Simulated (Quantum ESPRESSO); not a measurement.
# BaZrO3 (Pm-3m): modes at Γ and the response to a field, part 2 of 4

Aim: the zone-centre modes of BaZrO3 (Pm-3m).

Quantum ESPRESSO 7.5; DFT LDA, scalar-relativistic, plane waves, GBRV ultrasoft pseudopotentials.

So far. Step 2 (A first look): A gap of 3.1 eV opens on this mesh, so the crystal is taken as an insulator; the start stands at -4.6 GPa. Step 4 (Ground state): The cell stands at -0.14 GPa, close enough for phonons.

## (5) Zone-centre response

At q = 0 one unit cell holds all displacements; symmetry groups them into irreducible representations that are solved one by one. The response to a field gives ε∞ and the Born charges, which polar modes need.

ph.in

```
phonons
 &inputph
    prefix='x',
    outdir='./tmp',
    fildyn='g.dyn',
    tr2_ph=1.0d-18,
    epsil=.true.,
 /
0.000000000000 0.000000000000 0.000000000000
```

On the command line:

```
> OMP_NUM_THREADS=1 mpirun -n 4 ph.x -nk 4 -in ph.in > ph.out
```

The log of the run:

```text
[banners, grids, parts of the stress and lines that vanish by symmetry left out]
[banner, memory and clock lines left out]
Program PHONON v.7.5

     ./tmp/x.save/

     IMPORTANT: XC functional enforced from input :
     Exchange-correlation= PZ
                           (   1   1   0   0   0   0   0)
     Any further DFT definition will be discarded
     Please, verify this is what you really want

     G-vector sticks info

     negative rho (up, down):  1.552E-01 0.000E+00
     Reading collected, re-writing distributed wavefunctions in ./tmp/

     Number and degeneracy of irreps per q-point
       N         xq(1)         xq(2)         xq(3)   N irreps
       1   0.000000000   0.000000000   0.000000000       5
        3   3   3   3   3

     Calculation of q =    0.0000000   0.0000000   0.0000000

     phonons

     bravais-lattice index     =            0
     lattice parameter (alat)  =       7.8493  a.u.
     unit-cell volume          =     483.6053 (a.u.)^3
     number of atoms/cell      =            5
     number of atomic types    =            3
     kinetic-energy cut-off    =      55.0000  Ry
     charge density cut-off    =     440.0000  Ry
     convergence threshold     =      1.0E-18
     beta                      =       0.7000
     number of iterations used =            4
     Exchange-correlation= PZ
                           (   1   1   0   0   0   0   0)

     celldm(1)=    7.84929  celldm(2)=    0.00000  celldm(3)=    0.00000
     celldm(4)=    0.00000  celldm(5)=    0.00000  celldm(6)=    0.00000

     crystal axes: (cart. coord. in units of alat)
               a(1) = (  1.0000  0.0000  0.0000 )
               a(2) = (  0.0000  1.0000  0.0000 )
               a(3) = (  0.0000  0.0000  1.0000 )

     reciprocal axes: (cart. coord. in units 2 pi/alat)
               b(1) = (  1.0000  0.0000  0.0000 )
               b(2) = (  0.0000  1.0000  0.0000 )
               b(3) = (  0.0000  0.0000  1.0000 )

     Atoms inside the unit cell:

     Cartesian axes

     site n.  atom      mass           positions (alat units)
        1  Ba    137.3270   tau(    1) = (    0.00000    0.00000    0.00000  )
        2  Zr     91.2240   tau(    2) = (    0.50000    0.50000    0.50000  )
        3  O      15.9990   tau(    3) = (    0.00000    0.50000    0.50000  )
        4  O      15.9990   tau(    4) = (    0.50000    0.00000    0.50000  )
        5  O      15.9990   tau(    5) = (    0.50000    0.50000    0.00000  )

     Computing dynamical matrix for
                    q = (   0.0000000   0.0000000   0.0000000 )

     49 Sym.Ops. (with q -> -q+G )

     G cutoff =  686.6788  (  75421 G-vectors)     FFT grid: ( 54, 54, 54)
     G cutoff =  343.3394  (  26745 G-vectors)  smooth grid: ( 40, 40, 40)
     number of k points=    20
                       cart. coord. in units 2pi/alat
        k(    1) = (   0.0000000   0.0000000   0.0000000), wk =   0.0092593
        k(    2) = (   0.0000000   0.0000000   0.1666667), wk =   0.0555556
        k(    3) = (   0.0000000   0.0000000   0.3333333), wk =   0.0555556
        [... further k-points left out ...]

     PseudoPot. # 1 for Ba read from file:
     ./pseudo/Ba.upf
     Pseudo is Ultrasoft + core correction, Zval = 10.0

     PseudoPot. # 2 for Zr read from file:
     ./pseudo/Zr.upf
     Pseudo is Ultrasoft + core correction, Zval = 12.0

     PseudoPot. # 3 for O  read from file:
     ./pseudo/O.upf
     Pseudo is Ultrasoft + core correction, Zval =  6.0

     Mode symmetry, O_h (m-3m)  point group:

     Electric field:
     Dielectric constant
     Born effective charges as d Force / d E

     Atomic displacements:
     There are    5 irreducible representations

     Representation     1      3 modes -  To be done

     Representation     2      3 modes -  To be done

     Representation     3      3 modes -  To be done

     Representation     4      3 modes -  To be done

     Representation     5      3 modes -  To be done

     Alpha used in Ewald sum =   2.8000

     negative rho (up, down):  1.552E-01 0.000E+00

     Electric Fields Calculation

      iter #   1   av.it.:   7.0
      thresh= 1.000E-02 alpha_mix =  0.700 |ddv_scf|^2 =  1.616E-08

      [... iterations left out ...]
      iter #   8   av.it.:  13.2
      thresh= 5.914E-10 alpha_mix =  0.700 |ddv_scf|^2 =  6.496E-19

     End of electric fields calculation

          Dielectric constant in cartesian axis

          (       4.928752327       0.000000000       0.000000000 )
          (       0.000000000       4.928752327       0.000000000 )
          (       0.000000000       0.000000000       4.928752327 )

          Effective charges (d Force / dE) in cartesian axis without acoustic sum rule applied (asr)

           atom    1  Ba    Mean Z*:        2.75390
      Ex  (        2.75390        0.00000        0.00000 )
      Ey  (        0.00000        2.75390        0.00000 )
      Ez  (        0.00000        0.00000        2.75390 )
           atom    2  Zr    Mean Z*:        6.10638
      Ex  (        6.10638        0.00000        0.00000 )
      Ey  (        0.00000        6.10638        0.00000 )
      Ez  (        0.00000        0.00000        6.10638 )
           atom    3  O     Mean Z*:       -2.95570
      Ex  (       -4.80451        0.00000        0.00000 )
      Ey  (        0.00000       -2.03130        0.00000 )
      Ez  (        0.00000        0.00000       -2.03130 )
           atom    4  O     Mean Z*:       -2.95570
      Ex  (       -2.03130        0.00000        0.00000 )
      Ey  (        0.00000       -4.80451        0.00000 )
      Ez  (        0.00000        0.00000       -2.03130 )
           atom    5  O     Mean Z*:       -2.95570
      Ex  (       -2.03130        0.00000        0.00000 )
      Ey  (        0.00000       -2.03130        0.00000 )
      Ez  (        0.00000        0.00000       -4.80451 )

          Effective charges Sum: Mean:       -0.00683
             -0.00683        0.00000        0.00000
              0.00000       -0.00683        0.00000
              0.00000        0.00000       -0.00683

          Effective charges (d Force / dE) in cartesian axis with asr applied:
           atom    1  Ba    Mean Z*:        2.75527
      E*x (        2.75527        0.00000        0.00000 )
      E*y (        0.00000        2.75527        0.00000 )
      E*z (        0.00000        0.00000        2.75527 )
           atom    2  Zr    Mean Z*:        6.10774
      E*x (        6.10774        0.00000        0.00000 )
      E*y (        0.00000        6.10774        0.00000 )
      E*z (        0.00000        0.00000        6.10774 )
           atom    3  O     Mean Z*:       -2.95434
      E*x (       -4.80314        0.00000        0.00000 )
      E*y (        0.00000       -2.02993        0.00000 )
      E*z (        0.00000        0.00000       -2.02993 )
           atom    4  O     Mean Z*:       -2.95434
      E*x (       -2.02993        0.00000        0.00000 )
      E*y (        0.00000       -4.80314        0.00000 )
      E*z (        0.00000        0.00000       -2.02993 )
           atom    5  O     Mean Z*:       -2.95434
      E*x (       -2.02993        0.00000        0.00000 )
      E*y (        0.00000       -2.02993        0.00000 )
      E*z (        0.00000        0.00000       -4.80314 )

     Representation #   1 modes #   1   2   3

     Self-consistent Calculation

      iter #   1   av.it.:   6.4
      thresh= 1.000E-02 alpha_mix =  0.700 |ddv_scf|^2 =  3.273E-07

      [... iterations left out ...]
      iter #   8   av.it.:  13.1
      thresh= 4.226E-10 alpha_mix =  0.700 |ddv_scf|^2 =  1.994E-19

     End of self-consistent calculation

     Convergence has been achieved

     Representation #   2 modes #   4   5   6

     Self-consistent Calculation

      iter #   1   av.it.:   6.9
      thresh= 1.000E-02 alpha_mix =  0.700 |ddv_scf|^2 =  6.059E-07

      [... iterations left out ...]
      iter #   9   av.it.:  12.8
      thresh= 1.395E-10 alpha_mix =  0.700 |ddv_scf|^2 =  1.245E-20

     End of self-consistent calculation

     Convergence has been achieved

     Representation #   3 modes #   7   8   9

     Self-consistent Calculation

      iter #   1   av.it.:   5.6
      thresh= 1.000E-02 alpha_mix =  0.700 |ddv_scf|^2 =  1.521E-07

      [... iterations left out ...]
      iter #   8   av.it.:  13.2
      thresh= 3.890E-10 alpha_mix =  0.700 |ddv_scf|^2 =  4.560E-19

     End of self-consistent calculation

     Convergence has been achieved

     Representation #   4 modes #  10  11  12

     Self-consistent Calculation

      iter #   1   av.it.:   6.6
      thresh= 1.000E-02 alpha_mix =  0.700 |ddv_scf|^2 =  3.761E-07

      [... iterations left out ...]
      iter #   8   av.it.:  13.2
      thresh= 2.764E-10 alpha_mix =  0.700 |ddv_scf|^2 =  9.188E-20

     End of self-consistent calculation

     Convergence has been achieved

     Representation #   5 modes #  13  14  15

     Self-consistent Calculation

      iter #   1   av.it.:   6.2
      thresh= 1.000E-02 alpha_mix =  0.700 |ddv_scf|^2 =  1.334E-07

      [... iterations left out ...]
      iter #   7   av.it.:  13.7
      thresh= 1.116E-10 alpha_mix =  0.700 |ddv_scf|^2 =  6.934E-21

     End of self-consistent calculation

     Convergence has been achieved

     Number of q in the star =    1
     List of q in the star:
          1   0.000000000   0.000000000   0.000000000

          Dielectric constant in cartesian axis

          (       4.928752327       0.000000000       0.000000000 )
          (       0.000000000       4.928752327       0.000000000 )
          (       0.000000000       0.000000000       4.928752327 )

          Effective charges (d Force / dE) in cartesian axis without acoustic sum rule applied (asr)

           atom    1  Ba    Mean Z*:        2.75390
      Ex  (        2.75390        0.00000        0.00000 )
      Ey  (        0.00000        2.75390        0.00000 )
      Ez  (        0.00000        0.00000        2.75390 )
           atom    2  Zr    Mean Z*:        6.10638
      Ex  (        6.10638        0.00000        0.00000 )
      Ey  (        0.00000        6.10638        0.00000 )
      Ez  (        0.00000        0.00000        6.10638 )
           atom    3  O     Mean Z*:       -2.95570
      Ex  (       -4.80451        0.00000        0.00000 )
      Ey  (        0.00000       -2.03130        0.00000 )
      Ez  (        0.00000        0.00000       -2.03130 )
           atom    4  O     Mean Z*:       -2.95570
      Ex  (       -2.03130        0.00000        0.00000 )
      Ey  (        0.00000       -4.80451        0.00000 )
      Ez  (        0.00000        0.00000       -2.03130 )
           atom    5  O     Mean Z*:       -2.95570
      Ex  (       -2.03130        0.00000        0.00000 )
      Ey  (        0.00000       -2.03130        0.00000 )
      Ez  (        0.00000        0.00000       -4.80451 )

          Effective charges Sum: Mean:       -0.00683
             -0.00683        0.00000        0.00000
              0.00000       -0.00683        0.00000
              0.00000        0.00000       -0.00683

          Effective charges (d Force / dE) in cartesian axis with asr applied:
           atom    1  Ba    Mean Z*:        2.75527
      E*x (        2.75527        0.00000        0.00000 )
      E*y (        0.00000        2.75527        0.00000 )
      E*z (        0.00000        0.00000        2.75527 )
           atom    2  Zr    Mean Z*:        6.10774
      E*x (        6.10774        0.00000        0.00000 )
      E*y (        0.00000        6.10774        0.00000 )
      E*z (        0.00000        0.00000        6.10774 )
           atom    3  O     Mean Z*:       -2.95434
      E*x (       -4.80314        0.00000        0.00000 )
      E*y (        0.00000       -2.02993        0.00000 )
      E*z (        0.00000        0.00000       -2.02993 )
           atom    4  O     Mean Z*:       -2.95434
      E*x (       -2.02993        0.00000        0.00000 )
      E*y (        0.00000       -4.80314        0.00000 )
      E*z (        0.00000        0.00000       -2.02993 )
           atom    5  O     Mean Z*:       -2.95434
      E*x (       -2.02993        0.00000        0.00000 )
      E*y (        0.00000       -2.02993        0.00000 )
      E*z (        0.00000        0.00000       -4.80314 )

     Diagonalizing the dynamical matrix

     q = (    0.000000000   0.000000000   0.000000000 )

 **************************************************************************
     freq (    1) =      -0.222556 [THz] =      -7.423655 [cm-1]
     freq (    2) =      -0.222556 [THz] =      -7.423655 [cm-1]
     freq (    3) =      -0.222556 [THz] =      -7.423655 [cm-1]
     freq (    4) =       3.007406 [THz] =     100.316273 [cm-1]
     freq (    5) =       3.007406 [THz] =     100.316273 [cm-1]
     freq (    6) =       3.007406 [THz] =     100.316273 [cm-1]
     freq (    7) =       5.243058 [THz] =     174.889586 [cm-1]
     freq (    8) =       5.243058 [THz] =     174.889586 [cm-1]
     freq (    9) =       5.243058 [THz] =     174.889586 [cm-1]
     freq (   10) =       5.822094 [THz] =     194.204141 [cm-1]
     freq (   11) =       5.822094 [THz] =     194.204141 [cm-1]
     freq (   12) =       5.822094 [THz] =     194.204141 [cm-1]
     freq (   13) =      15.671655 [THz] =     522.750129 [cm-1]
     freq (   14) =      15.671655 [THz] =     522.750129 [cm-1]
     freq (   15) =      15.671655 [THz] =     522.750129 [cm-1]
 **************************************************************************

     Mode symmetry, O_h (m-3m)  point group:

     freq (   1-   3) =         -7.4  [cm-1]   --> T_1u G_15  G_4- I
     freq (   4-   6) =        100.3  [cm-1]   --> T_1u G_15  G_4- I
     freq (   7-   9) =        174.9  [cm-1]   --> T_2u G_25  G_5-
     freq (  10-  12) =        194.2  [cm-1]   --> T_1u G_15  G_4- I
     freq (  13-  15) =        522.8  [cm-1]   --> T_1u G_15  G_4- I
```

Run time: 5.2 min. Hardware: 4 MPI ranks of AMD EPYC 9R14 (Zen 4), shared host; 21 min of CPU time.

Numbers from this step:

- miss of the charge sum rule: 0.006830 e
- largest acoustic frequency at the zone centre before the sum rule: -7.42 cm⁻¹
- highest optical zone-centre mode (no LO-TO term): 522.8 cm⁻¹
- lowest optical zone-centre mode: 100.3 cm⁻¹
- mean high-frequency dielectric constant: 4.929
- largest Born charge in size (third of the trace): 6.106 e

Born charge (rows field, columns displacement), before the sum rule (e), principal values of the symmetric part by kind of site:

```tsv
atom	atoms with these values	low	middle	high	mean
Ba1	1	2.75	2.75	2.75	2.75
Zr2	1	6.11	6.11	6.11	6.11
O3	3	-4.80	-2.03	-2.03	-2.96
```

In full for O3:

```
-4.80  0.00  0.00
 0.00 -2.03  0.00
 0.00  0.00 -2.03
```

High-frequency dielectric tensor:

```
4.93 0.00 0.00
0.00 4.93 0.00
0.00 0.00 4.93
```

The acoustic modes at Γ come out as far as 7.4 cm⁻¹ from zero, where they should vanish, a small numerical error; the Born charges miss their sum rule by 0.0068 e, which is good.

## (6) Modes with the sum rule

A rigid shift of the crystal must cost nothing, but grids and finite bases break this; the acoustic sum rule is imposed before the matrix is diagonalised again. With Born charges the intensities follow, and the static dielectric tensor.

dynmat.in

```
 &input
    fildyn='g.dyn',
    asr='simple',
    fileig='dynmat.eig',
    lperm=.true.,
 /
```

On the command line:

```
> dynmat.x -in dynmat.in > dynmat.out
```

The log of the run:

```text
[banner, memory and clock lines left out]
Program DYNMAT v.7.5

     Reading Dynamical Matrix from file g.dyn
     ...Force constants read
     ...epsilon and Z* read
     A direction for q was not specified:TO-LO splitting will be absent

     Polarizability (A^3 units)
     multiply by 0.432978 for Clausius-Mossotti correction
        22.404706    0.000000    0.000000
         0.000000   22.404706    0.000000
         0.000000    0.000000   22.404706

     IR activities are in (D/A)^2/amu units

# mode   [cm-1]    [THz]      IR
    1     -0.00   -0.0000    0.0000
    2     -0.00   -0.0000    0.0000
    3      0.00    0.0000    0.0000
    4    100.78    3.0212   12.4429
    5    100.78    3.0212   12.4429
    6    100.78    3.0212   12.4429
    7    175.39    5.2580    0.0000
    8    175.39    5.2580    0.0000
    9    175.39    5.2580    0.0000
   10    194.45    5.8296   21.3702
   11    194.45    5.8296   21.3702
   12    194.45    5.8296   21.3702
   13    522.88   15.6755   22.0490
   14    522.88   15.6755   22.0490
   15    522.88   15.6755   22.0490

Electronic dielectric permittivity tensor (relative, adimensional)
         4.928752    0.000000    0.000000
         0.000000    4.928752    0.000000
         0.000000    0.000000    4.928752

 ... with zone-center polar mode contributions
        60.611796    0.000000   -0.000000
         0.000000   60.611796    0.000000
        -0.000000    0.000000   60.611796

[end of the log left out, with the tail of the file of modes that dynmat.x writes under the same name]
```

Wall time 0.66 s (1 thread).

Read from the output:

| Property | Result |
| --- | --- |
| highest optical zone-centre mode (no LO-TO term) | 522.9 cm⁻¹ |
| lowest optical zone-centre mode | 100.8 cm⁻¹ |
| mean static dielectric constant | 60.61 |

Unit eigenvectors of the mass-weighted matrix after the sum rule; no LO-TO term. The modes at Γ (shares of kinetic energy by element, %):

```tsv
mode	frequency (cm⁻¹)	symmetry	Ba %	Zr %	O %
1	0.0	acoustic	50	33	17
2	0.0	acoustic	50	33	17
3	0.0	acoustic	50	33	17
4	100.8	T1u	43	10	48
5	100.8	T1u	43	10	48
6	100.8	T1u	43	10	48
7	175.4	T2u	0	0	100
8	175.4	T2u	0	0	100
9	175.4	T2u	0	0	100
10	194.4	T1u	8	55	37
11	194.4	T1u	8	55	37
12	194.4	T1u	8	55	37
13	522.9	T1u	0	2	97
14	522.9	T1u	0	2	97
15	522.9	T1u	0	2	97
```

Displacements in mode 5 (100.8 cm⁻¹), the largest set to 1:
```
Ba1 -0.40  0.25  0.49
Zr2  0.24 -0.15 -0.29
O3   0.49 -0.52 -1.00
O4   0.82 -0.31 -1.00
O5   0.82 -0.52 -0.59
```

Displacements in mode 11 (194.4 cm⁻¹), the largest set to 1:
```
Ba1 -0.01 -0.22 -0.01
Zr2  0.05  0.73  0.04
O3  -0.02 -1.00 -0.06
O4  -0.07 -0.24 -0.06
O5  -0.07 -1.00 -0.01
```

Degenerate modes summed, no LO-TO term. Infrared lines, with heights relative to the strongest:

```tsv
position (cm⁻¹)	lines merged	label	IR intensity, relative
101	3	T1u	56
175	3	T2u	0.0
194	3	T1u	97
523	3	T1u	100
```

Static dielectric tensor (ions relaxed, fixed cell):

```
60.61  0.00  0.00
 0.00 60.61  0.00
 0.00  0.00 60.61
```

The rule also moves an optical mode by 0.5 cm⁻¹.

## (7) Modes along a direction of q (1 0 0)

A longitudinal polar mode sets up a macroscopic field that stiffens it; the term hangs on the direction from which q goes to zero.

dynmat.in

```
 &input
    fildyn='g.dyn',
    asr='simple',
    fileig='dynmat.eig',
    q(1)=1.0,
    q(2)=0.0,
    q(3)=0.0,
 /
```

On the command line:

```
> dynmat.x -in dynmat.in > dynmat.out
```

The log of the run:

```text
[banner, memory and clock lines left out]
Program DYNMAT v.7.5

     Reading Dynamical Matrix from file g.dyn
     ...Force constants read
     ...epsilon and Z* read

     Polarizability (A^3 units)
     multiply by 0.432978 for Clausius-Mossotti correction
        22.404706    0.000000    0.000000
         0.000000   22.404706    0.000000
         0.000000    0.000000   22.404706

     IR activities are in (D/A)^2/amu units

# mode   [cm-1]    [THz]      IR
    1     -0.00   -0.0000    0.0000
    2     -0.00   -0.0000    0.0000
    3      0.00    0.0000    0.0000
    4    100.78    3.0212   12.4429
    5    100.78    3.0212   12.4429
    6    138.15    4.1417    0.1262
    7    175.39    5.2580    0.0000
    8    175.39    5.2580    0.0000
    9    175.39    5.2580    0.0000
   10    194.45    5.8296   21.3702
   11    194.45    5.8296   21.3702
   12    365.70   10.9633    6.4264
   13    522.88   15.6755   22.0490
   14    522.88   15.6755   22.0490
   15    711.24   21.3226   49.3095

[end of the log left out, with the tail of the file of modes that dynmat.x writes under the same name]
```

Run time: 0.65 s. Hardware: 1 thread.

Numbers from this step:

| Quantity | Value |
| --- | --- |
| highest mode moved by the LO-TO term | 711.2 cm⁻¹ |

Zone-centre frequencies as printed; negative means imaginary. Modes:

```tsv
mode	frequency (cm⁻¹)
1	0
2	0
3	0
4	100.8
5	100.8
6	138.2
7	175.4
8	175.4
9	175.4
10	194.4
11	194.4
12	365.7
13	522.9
14	522.9
15	711.2
```

The field moves 3 modes; the highest of them now lies at 711 cm⁻¹, where the highest that moved away lay at 523.

(Continued in part 3 of 4.)

[Host names and launcher messages were left out of these logs when they were recorded.]

[Logs are printed without paths, hosts, clocks, repeated set-up lines and the standing remarks that a program may print on its own settings, such as how far it seeks lower states.]

[Hosts, paths, dates, database ids (printed as entryN), source tags and the programs' standing remarks are cut or masked in the printed files.]
